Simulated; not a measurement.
# Te2Pd monolayer (2H): modes against biaxial strain in the plane of the sheet, part 2 of 2

Aim: how do the optical modes of Te2Pd monolayer (2H) shift and split under this strain?

DFT LDA, scalar-relativistic, plane waves, PAW; PAW set soft_1.

So far. Step 4 (Tight relaxation): The largest force component left is 0.036 meV/Å, within the tolerances set.

## (5) Zone-centre response at rest

The force constants come from the linear response of the density to a displacement.

The modes at rest are the reference of the series.

Input file input.yaml:

```yaml
crystal:
  lattice:
    - [3.7503792358, 0.0, 0.0]
    - [-1.8751896179, 3.2479236921, 0.0]
    - [0.0, 0.0, 31.0]
  atoms:
    - { symbol: Pd, position: [0.3333333333, 0.6666666667, 0.3225806452] }
    - { symbol: Te, position: [0.6666666667, 0.3333333333, 0.3726084385] }
    - { symbol: Te, position: [0.6666666667, 0.3333333333, 0.2725528518] }
  periodic: [true, true, false]
kpoints:
  mp_grid: { grid: [15, 15, 1] }
hamiltonian:
  xc: lda
  pseudopotentials: { kind: paw, paw: { folder: soft_1 }, xc_functional: pbe }
scf:
  occupations: { method: methfessel_paxton, width: 0.2 }
output:
  eigenvalues: true
phonons:
  method: dfpt
```

Command:

```sh
> dft run input.yaml --threads 4 --pin off --max-ram 16384MiB --backend cpu --events-out ev --progress --plain --runs-dir out
```

Numbers of over 12 decimals in the logs are rounded to 6 here.

What it wrote:

```text
Warning: crystal.symmetry: narrowed to the stabiliser of the run's FFT grids — unitary ops 12 → 6. A phonons.method: dfpt run fills in the rows of the dynamical matrix that it does not solve by its symmetry operations, which is exact only for operations that map its FFT grids onto themselves: filled in by any other, the frequencies could depend on the order in which like atoms are typed, or, by more than the grids' own error, on where the crystal sits among the grids' points. Excluded: 6 operations. The run can therefore solve more perturbations, solve them on more k-points, or both, and cost more. [rest of the remark cut]
[...]
Crystal: 3 atoms, lattice volume = 377.609 Å³
Basis set: ecut = 420 eV, 7411 PW (Γ), exchange–correlation on 54×54×432 points (8 copies of the dense FFT grid, shifted against one another)
Bands: 30, of which v1, the nominal top of the filled ones, is band 25 counted from 1 (24 counted from 0)
Symmetry: 12 space group operations
k-points: 64 of 225 (irreducible under 2 space group operations, time reversal used)
[...]
SCF iter   1: F=—  HF=-20502.262262 eV  |F-HF|=—  |Δ(HF+E_count)|=         —  Δρ=6.16e-2  dr2=2.21e1  ethr=3.10e-3  ⟨swp⟩=16.5  Hψ=14388  notcnv=0
[...]
SCF iter  13: F=-20499.276170 eV  HF=-20499.276170 eV  |F-HF|=3.27e-11  |Δ(HF+E_count)|=  7.49e-10  S|Δr|=    0.00e0  Δρ=2.34e-8  dr2=2.64e-12  ethr=1.00e-12  ⟨swp⟩=17.7  Hψ=15486  notcnv=0
SCF 1 converged in 13 iterations: F = -20499.276170 eV  dr2 = 2.64e-12
[...]
DFPT response loops at Γ: preconditioner auto → none (partly filled bands, converged f_vac=0.766); β = 0.50; Broyden in place of MSR1
SCF converged after 13 iterations
[...]
Free energy (F): -20499.276170 eV
[...]
Internal energy: -20499.268836 eV  (E = F + TS)
E sigma→0 (E₀):  -20499.274336 eV
Entropy (-TS):   -0.007334 eV (-2.445 meV/atom)
Fermi energy:    -4.515482 eV
[...]
--- Band table (eV; the first three rows and the last of 64) ---
  k-point 0: bands = [... 21 lower, -7.1524, -5.8121, -3.3156, -3.3156, -3.1550, -3.1550, -0.9724 (-0.9727°), -0.3714, ... 1 higher]
  k-point 1: bands = [... 21 lower, -7.1737, -5.7402, -3.6924, -3.4528, -3.4515, -3.1552, -0.8265 (-0.8270°), -0.3032, ... 1 higher]
  k-point 2: bands = [... 21 lower, -7.2490, -5.5722, -4.4552, -4.0958, -3.8104, -3.1564, -0.5947 (-0.5953°), -0.1141, ... 1 higher]
  k-point 63: bands = [... 21 lower, -7.8957, -6.9074, -6.8477, -5.9304, -4.4269, -3.3414, -0.5616, 1.1490, ... 1 higher]
  ° read free of the cell's end (the report's vacuum.weakly_bound_levels)
--- Phonons (Γ-DFPT): 6 representative perturbations + reference, on 64 of 225 k-points (Σ response iterations 28) ---
  ASR residual: 3.252e-5 → 0.000e0 eV/Å²; symmetrization residual: 1.568e-5 eV/Å²
  The last average, over the group as it would stand without the narrowing to the FFT grids, took up to 5.806e-6 eV/Å² of the zone centre's force constants
  ASR residual per site (eV/Å²): 3.25e-5 1.77e-5 1.87e-5
  Γ frequencies (cm⁻¹): 0.00 0.00 0.00 97.62 97.62 149.35 157.29 158.46 158.46
  non-analytic LO–TO correction: not included (Born effective charges unavailable; polar crystals: no LO–TO splitting at Γ)
```

It took 3.4 min on 4 threads of Arm Neoverse V1, shared host; peak memory 2.2 GiB.

Numbers from this step:

- sum-rule residual before enforcement: 3.25e-5 eV/Å²
- point group: -6m2
- highest optical mode at the zone centre (no LO-TO term): 158.5 cm⁻¹
- lowest optical zone-centre mode: 97.62 cm⁻¹

Patterns of degenerate modes are one choice out of their space. The modes at Γ (shares of kinetic energy by element, %):

```csv
mode,frequency (cm⁻¹),symmetry,Pd %,Te %
1,0.0,acoustic,29,71
2,0.0,acoustic,29,71
3,0.0,acoustic,29,71
4,97.6,E'',0,100
5,97.6,E'',0,100
6,149.3,A1',0,100
7,157.3,A2'',71,29
8,158.5,E',71,29
9,158.5,E',71,29
```

Displacements in mode 4 (97.6 cm⁻¹), the largest set to 1:
```
Pd1  0.00  0.00  0.00
Te2 -0.27  1.00  0.00
Te3  0.27 -1.00  0.00
```

Displacements in mode 8 (158.5 cm⁻¹), the largest set to 1:
```
Pd1  0.00  1.00  0.00
Te2  0.00 -0.42  0.00
Te3  0.00 -0.42  0.00
```

Before it was imposed, the acoustic sum rule was missed by 3.3e-5 eV/Å². Small misses are needed for a sound result but don't prove that mesh and cutoff are converged. The lowest optical mode is real, 97.6 cm⁻¹.

## (6) A member of the series: biaxial strain of +5 % in the plane of the sheet

The cell takes a biaxial strain of +5 % in the plane of the sheet. The cell is held, and the atoms relax in it.

input.yaml, the sections that differ from step 5:

```yaml
crystal:
  lattice:
    - [3.9378981976, 0.0, 0.0]
    - [-1.9689490988, 3.4103198766, 0.0]
    - [0.0, 0.0, 31.0]
  atoms:
    - { symbol: Pd, position: [0.3333333333, 0.6666666667, 0.3225806452] }
    - { symbol: Te, position: [0.6666666667, 0.3333333333, 0.3693124443] }
    - { symbol: Te, position: [0.6666666667, 0.3333333333, 0.2758488461] }
  periodic: [true, true, false]
output:
  forces: true
  stress: true
  eigenvalues: true
relax:
  adjacent_minimum: "off"
  f_tol: 0.001
  max_steps: 60
# kpoints, hamiltonian, scf: as in step 5
# phonons: removed
```

What it wrote:

```text
[...]
--- Relaxed structure (5 steps of the walk, 4 accepted, 0 SCFs on fresh bases) ---
  F+E_penalty+E_count = -20499.24190195 eV   max|allowed force component| = 9.064e-5 eV/Å
  cell:  # Å, volume = 416.3143 Å³
    - [3.937898, 0.0, 0.0]
    - [-1.968949, 3.410320, 0.0]
    - [0.0, 0.0, 31.0]
  atoms:
    - { symbol: Pd, position: [0.333333, 0.666667, 0.3225806452] }
    - { symbol: Te, position: [0.666667, 0.333333, 0.368761] }
    - { symbol: Te, position: [0.666667, 0.333333, 0.276400] }
[key lines of the parts left out:]
SCF converged after 3 iterations
Free energy (F): -20499.241902 eV
Fermi energy:    -4.126139 eV
P = ½ c Tr σ = -1.0282 N/m
```

Elapsed: 44 s, on 4 threads; peak memory 0.8 GiB.

Relaxation path:

```csv
step,energy less that of the first step (eV),largest force component (eV/Å)
1,0.0000,0.2188
2,0.0172,0.5622
3,-0.0038,0.0196
4,-0.0038,0.0001
5,-0.0038,0.0001
```

Relaxation step 2 was tried and not accepted.

The run keeps the 12 symmetry operations that it works with, so distortions that break them were not tested.

The atoms that moved most (Å):

```csv
atom,dx,dy,dz,length
Te3,0.000,0.000,0.017,0.017
Te2,0.000,0.000,-0.017,0.017
```

The relaxed structure:

```xyz
3
Lattice="3.9379 0.0000 0.0000 -1.9689 3.4103 0.0000 0.0000 0.0000 31.0000" Properties=species:S:1:pos:R:3
Pd    0.0000    2.2735   10.0000
Te    1.9689    1.1368   11.4316
Te    1.9689    1.1368    8.5684
```

Numbers from this step:

- area per atom: 4.476 Å²

The largest force component left is 0.091 meV/Å.

## (7) Zone-centre modes of the member: biaxial strain of +5 % in the plane of the sheet

The zone-centre modes follow for biaxial strain of +5 % in the plane of the sheet.

input.yaml, the sections that differ from step 6:

```yaml
crystal:
  lattice:
    - [3.9378981976, 0.0, 0.0]
    - [-1.9689490988, 3.4103198766, 0.0]
    - [0.0, 0.0, 31.0]
  atoms:
    - { symbol: Pd, position: [0.3333333333, 0.6666666667, 0.3225806452] }
    - { symbol: Te, position: [0.6666666667, 0.3333333333, 0.3687613982] }
    - { symbol: Te, position: [0.6666666667, 0.3333333333, 0.2763998922] }
  periodic: [true, true, false]
output:
  eigenvalues: true
phonons:
  method: dfpt
# kpoints, hamiltonian, scf: as in step 6
# relax: removed
```

What it wrote:

```text
[...]
Crystal: 3 atoms, lattice volume = 416.314 Å³
Basis set: ecut = 420 eV, 8251 PW (Γ), exchange–correlation on 54×54×432 points (8 copies of the dense FFT grid, shifted against one another)
Bands: 30, of which v1, the nominal top of the filled ones, is band 25 counted from 1 (24 counted from 0)
Symmetry: 12 space group operations
k-points: 64 of 225 (irreducible under 2 space group operations, time reversal used)
[...]
SCF iter   1: F=—  HF=-20502.038377 eV  |F-HF|=—  |Δ(HF+E_count)|=         —  Δρ=5.77e-2  dr2=2.11e1  ethr=3.10e-3  ⟨swp⟩=16.6  Hψ=14187  notcnv=0
[...]
SCF iter  13: F=-20499.241870 eV  HF=-20499.241870 eV  |F-HF|=2.91e-11  |Δ(HF+E_count)|=  1.09e-10  S|Δr|=    0.00e0  Δρ=5.89e-9  dr2=1.32e-13  ethr=1.00e-12  ⟨swp⟩=15.0  Hψ=13918  notcnv=0
SCF 1 converged in 13 iterations: F = -20499.241870 eV  dr2 = 1.32e-13
[...]
SCF converged after 13 iterations
[...]
Free energy (F): -20499.241870 eV
[...]
Internal energy: -20499.243545 eV  (E = F + TS)
E sigma→0 (E₀):  -20499.242289 eV
Entropy (-TS):   0.001675 eV (0.558 meV/atom)
Fermi energy:    -4.126245 eV
[...]
--- Band table (eV; the first three rows and the last of 64) ---
  k-point 0: bands = [... 21 lower, -6.5651, -4.7772, -3.5385, -3.5385, -3.2465, -3.2465, -1.3485 (-1.3485°), -0.5876, ... 1 higher]
  k-point 1: bands = [... 21 lower, -6.5929, -4.7274, -3.8754, -3.6633, -3.4838, -3.2354, -1.0299 (-1.0299°), -0.5284, ... 1 higher]
  k-point 2: bands = [... 21 lower, -6.6863, -4.6514, -4.5331, -3.9915, -3.9624, -3.2054, -0.5519 (-0.5523°), -0.2923, ... 1 higher]
  k-point 63: bands = [... 21 lower, -7.6053, -6.8004, -6.3675, -5.8285, -3.9597, -2.8641, -0.2678, 1.3278, ... 1 higher]
  ° read free of the cell's end (the report's vacuum.weakly_bound_levels)
[...]
ASR residual: 3.241e-5 → 0.000e0 eV/Å²; symmetrization residual: 4.335e-5 eV/Å²
[...]
ASR residual per site (eV/Å²): 3.24e-5 2.93e-5 1.26e-5
  Γ frequencies (cm⁻¹): 0.00 0.00 0.00 94.82 94.82 136.61 156.39 156.39 169.78
[...]
```

Run time: 3.8 min. Hardware: 4 threads; peak memory 2.4 GiB.

This step gave:

| Property | Result |
| --- | --- |
| sum-rule residual before enforcement | 3.24e-5 eV/Å² |
| highest optical mode at the zone centre (no LO-TO term) | 169.8 cm⁻¹ |
| lowest optical zone-centre mode | 94.82 cm⁻¹ |

Patterns of degenerate modes are one choice out of their space. The modes at Γ (shares of kinetic energy by element, %):

```csv
mode,frequency (cm⁻¹),symmetry,Pd %,Te %
1,0.0,acoustic,29,71
2,0.0,acoustic,29,71
3,0.0,acoustic,29,71
4,94.8,E'',0,100
5,94.8,E'',0,100
6,136.6,A2'',71,29
7,156.4,E',71,29
8,156.4,E',71,29
9,169.8,A1',0,100
```

The lowest optical mode is real, 94.8 cm⁻¹, and the highest lies at 169.8 cm⁻¹.

Between step 5 and this run (strain 5 %) the value for the highest optical mode at the zone centre (no LO-TO term) moves from 158 cm⁻¹ to 170 cm⁻¹ (+7 %).

## (8) A member of the series: biaxial strain of -3 % in the plane of the sheet

The cell takes a biaxial strain of -3 % in the plane of the sheet. The cell is held, and the atoms relax in it.

input.yaml, the sections that differ from step 7:

```yaml
crystal:
  lattice:
    - [3.6378678587, 0.0, 0.0]
    - [-1.8189339293, 3.1504859813, 0.0]
    - [0.0, 0.0, 31.0]
  atoms:
    - { symbol: Pd, position: [0.3333333333, 0.6666666667, 0.3225806452] }
    - { symbol: Te, position: [0.6666666667, 0.3333333333, 0.3744813552] }
    - { symbol: Te, position: [0.6666666667, 0.3333333333, 0.2706799352] }
  periodic: [true, true, false]
output:
  forces: true
  stress: true
  eigenvalues: true
relax:
  adjacent_minimum: "off"
  f_tol: 0.001
  max_steps: 60
# kpoints, hamiltonian, scf: as in step 7
# phonons: removed
```

What it wrote:

```text
[...]
Crystal: 3 atoms, lattice volume = 355.293 Å³
Basis set: ecut = 420 eV, 6835 PW (Γ)
Bands: 30, of which v1, the nominal top of the filled ones, is band 25 counted from 1 (24 counted from 0)
Symmetry: 12 space group operations
[...]
k-points: 27 of 225 (time reversal used)
[...]
--- Relaxed structure (5 steps of the walk, 5 accepted, 0 SCFs on fresh bases) ---
  F+E_penalty+E_count = -20499.26603006 eV   max|allowed force component| = 3.739e-4 eV/Å
  cell:  # Å, volume = 355.2926 Å³
    - [3.637868, -2.886754811271713e-11, 0.0]
    - [-1.818934, 3.150486, 0.0]
    - [0.0, 0.0, 31.0]
  atoms:
    - { symbol: Pd, position: [0.333333, 0.666667, 0.322581] }
    - { symbol: Te, position: [0.666667, 0.333333, 0.375661] }
    - { symbol: Te, position: [0.666667, 0.333333, 0.269500] }
[key lines of the parts left out:]
SCF converged after 2 iterations
Free energy (F): -20499.266030 eV
Fermi energy:    -4.691593 eV
P = ½ c Tr σ = 0.0287 N/m
```

It took 43 s on 4 threads; peak memory 0.73 GiB; 2.8 min of CPU time.

The steps of the relaxation:

```csv
step,energy less that of the first step (eV),largest force component (eV/Å)
1,0.0000,0.2877
2,-0.0010,0.2706
3,-0.0104,0.0188
4,-0.0105,0.0004
5,-0.0105,0.0004
```

Forces are held to the 12 operations that the run works with; a distortion that breaks them can't arise in this run.

The atoms that moved most (Å):

```csv
atom,dx,dy,dz,length
Te3,0.000,0.000,-0.037,0.037
Te2,0.000,0.000,0.037,0.037
```

Final coordinates:

```cif
data_structure
_symmetry_space_group_name_H-M 'P 1'
_symmetry_Int_Tables_number 1
_cell_length_a 3.6379
_cell_length_b 3.6379
_cell_length_c 31.0000
_cell_angle_alpha 90.000
_cell_angle_beta 90.000
_cell_angle_gamma 120.000
_cell_volume 355.29
loop_
_atom_site_label
_atom_site_type_symbol
_atom_site_fract_x
_atom_site_fract_y
_atom_site_fract_z
_atom_site_occupancy
Pd1 Pd 0.33333 0.66667 0.32258 1
Te2 Te 0.66667 0.33333 0.37566 1
Te3 Te 0.66667 0.33333 0.26950 1
```

Numbers from this step:

```yaml
area_per_atom: 3.82 Å²
```

The largest force component left is 0.37 meV/Å.

## (9) Modes of this member: biaxial strain of -3 % in the plane of the sheet

The zone-centre modes follow for biaxial strain of -3 % in the plane of the sheet.

input.yaml, the sections that differ from step 8:

```yaml
crystal:
  lattice:
    - [3.6378678587, 0.0, 0.0]
    - [-1.8189339293, 3.1504859813, 0.0]
    - [0.0, 0.0, 31.0]
  atoms:
    - { symbol: Pd, position: [0.3333333333, 0.6666666667, 0.3225806452] }
    - { symbol: Te, position: [0.6666666667, 0.3333333333, 0.3756611711] }
    - { symbol: Te, position: [0.6666666667, 0.3333333333, 0.2695001193] }
  periodic: [true, true, false]
output:
  eigenvalues: true
phonons:
  method: dfpt
# kpoints, hamiltonian, scf: as in step 8
# relax: removed
```

What it wrote:

```text
[...]
Crystal: 3 atoms, lattice volume = 355.293 Å³
Basis set: ecut = 420 eV, 6835 PW (Γ), exchange–correlation on 50×50×432 points (8 copies of the dense FFT grid, shifted against one another)
Bands: 30, of which v1, the nominal top of the filled ones, is band 25 counted from 1 (24 counted from 0)
Symmetry: 12 space group operations
[...]
k-point 63: bands = [... 21 lower, -7.7774, -7.1777, -6.6932, -5.9424, -4.6953, -3.5715, -0.6908, 1.0645, ... 1 higher]
  ° read free of the cell's end (the report's vacuum.weakly_bound_levels)
[...]
ASR residual: 1.034e-4 → 0.000e0 eV/Å²; symmetrization residual: 4.693e-5 eV/Å²
[...]
ASR residual per site (eV/Å²): 1.03e-4 8.57e-6 1.72e-5
  Γ frequencies (cm⁻¹): 0.00 0.00 0.00 91.66 91.66 128.59 148.62 148.62 155.93
[...]
[key lines of the parts left out:]
SCF converged after 13 iterations
Free energy (F): -20499.266013 eV
Fermi energy:    -4.691622 eV
```

Elapsed: 3.3 min, on 4 threads; peak memory 2.1 GiB.

This step gave:

| Item | Value |
| --- | --- |
| sum-rule residual before enforcement | 1.03e-4 eV/Å² |
| highest optical mode at the zone centre (no LO-TO term) | 155.9 cm⁻¹ |
| lowest optical zone-centre mode | 91.66 cm⁻¹ |

Patterns of degenerate modes are one choice out of their space. The modes at Γ (shares of kinetic energy by element, %):

```csv
mode,frequency (cm⁻¹),symmetry,Pd %,Te %
1,0.0,acoustic,29,71
2,0.0,acoustic,29,71
3,0.0,acoustic,29,71
4,91.7,E'',0,100
5,91.7,E'',0,100
6,128.6,A1',0,100
7,148.6,E',71,29
8,148.6,E',71,29
9,155.9,A2'',71,29
```

The lowest optical mode is real, 91.7 cm⁻¹, and the highest lies at 155.9 cm⁻¹.

## (10) All members side by side

The members are set side by side, also those not shown above.

Energies are extrapolated to zero smearing, and E0 is that at rest; the cell is clamped and the atoms are relaxed; all runs use 15×15×1 k points and Methfessel-Paxton smearing of 0.2 eV. State of the crystal along the series:

```csv
strain (%),E - E0 (meV/atom)
-3,3.574
-2,3.222
-1,1.149
0,0
1,1.151
2,3.417
3,5.077
4,6.756
5,10.68
```

Optical modes are counted from below at rest and tracked from member to member by their patterns, and modes that stay within 0.3 cm⁻¹ of each other stand once; labels, where given, are those at rest; the cell is clamped and the atoms are relaxed; all runs use 15×15×1 k points and Methfessel-Paxton smearing of 0.2 eV. Optical modes along the series:

```csv
strain (%),optical mode 1 E'' (cm⁻¹),optical mode 2 A1' (cm⁻¹),optical mode 3 A2'' (cm⁻¹),optical mode 4 E' (cm⁻¹)
-3,91.66,128.6,155.9,148.6
-2,94.62,126,156.7,154.5
-1,97.09,138,157.6,159.8
0,97.62,149.3,157.3,158.5
1,97.35,145.6,154.9,155.1
2,97.55,139.6,150.7,154.8
3,97.72,144.7,145.4,157.7
4,96.82,158.9,140.6,159.4
5,94.82,169.8,136.6,156.4
```

Value and slope at zero strain of a cubic (a lower polynomial where under five rows exist) through the rows within 2 % of rest. Slopes at rest:

```csv
mode,frequency (cm⁻¹),shift per percent of strain (cm⁻¹)
optical mode 1 E'',97.6,-0.07
optical mode 2 A1',147,3.94
optical mode 3 A2'',157.2,-1.29
optical mode 4 E',158.4,-3.14
```

## (11) Summary of results

| Property | Result |
| --- | --- |
| members | 9 |
| highest optical mode at the zone centre (no LO-TO term), at rest | 158.5 cm⁻¹ |
| optical mode 1 E'', shift per percent | -0.07 cm⁻¹ |
| optical mode 2 A1', shift per percent | 3.94 cm⁻¹ |
| optical mode 3 A2'', shift per percent | -1.29 cm⁻¹ |
| optical mode 4 E', shift per percent | -3.14 cm⁻¹ |

**Reading.** Within 2 % of rest several modes bend away from a straight line, so single slopes hold only near rest. These are harmonic frequencies at zero temperature: anharmonic shifts, linewidths and thermal expansion are left out. Spin-orbit coupling is left out, which can matter for the heavy elements here. With no gap, or one that is small against the smearing, the frequencies hang on the k mesh and the smearing, most of all near Kohn anomalies. A semilocal functional can close a gap that the real compound would have, so the metallic treatment may be an artefact of the level. The starting cell was built on a prototype and not taken from a measurement. The PAW files were made for PBE; the program adapts parts of them to the functional of the run, but their partial waves stay those of PBE, an approximation that was not tested in this session. Only the zone centre was solved, so an instability at another wavevector cannot show here.

[Logs are printed without paths, hosts, clocks, repeated set-up lines and the standing remarks that a program may print on its own settings, such as how far it seeks lower states.]

[Hosts, paths, dates, database ids (printed as entryN), source tags and the programs' standing remarks are cut or masked in the printed files.]
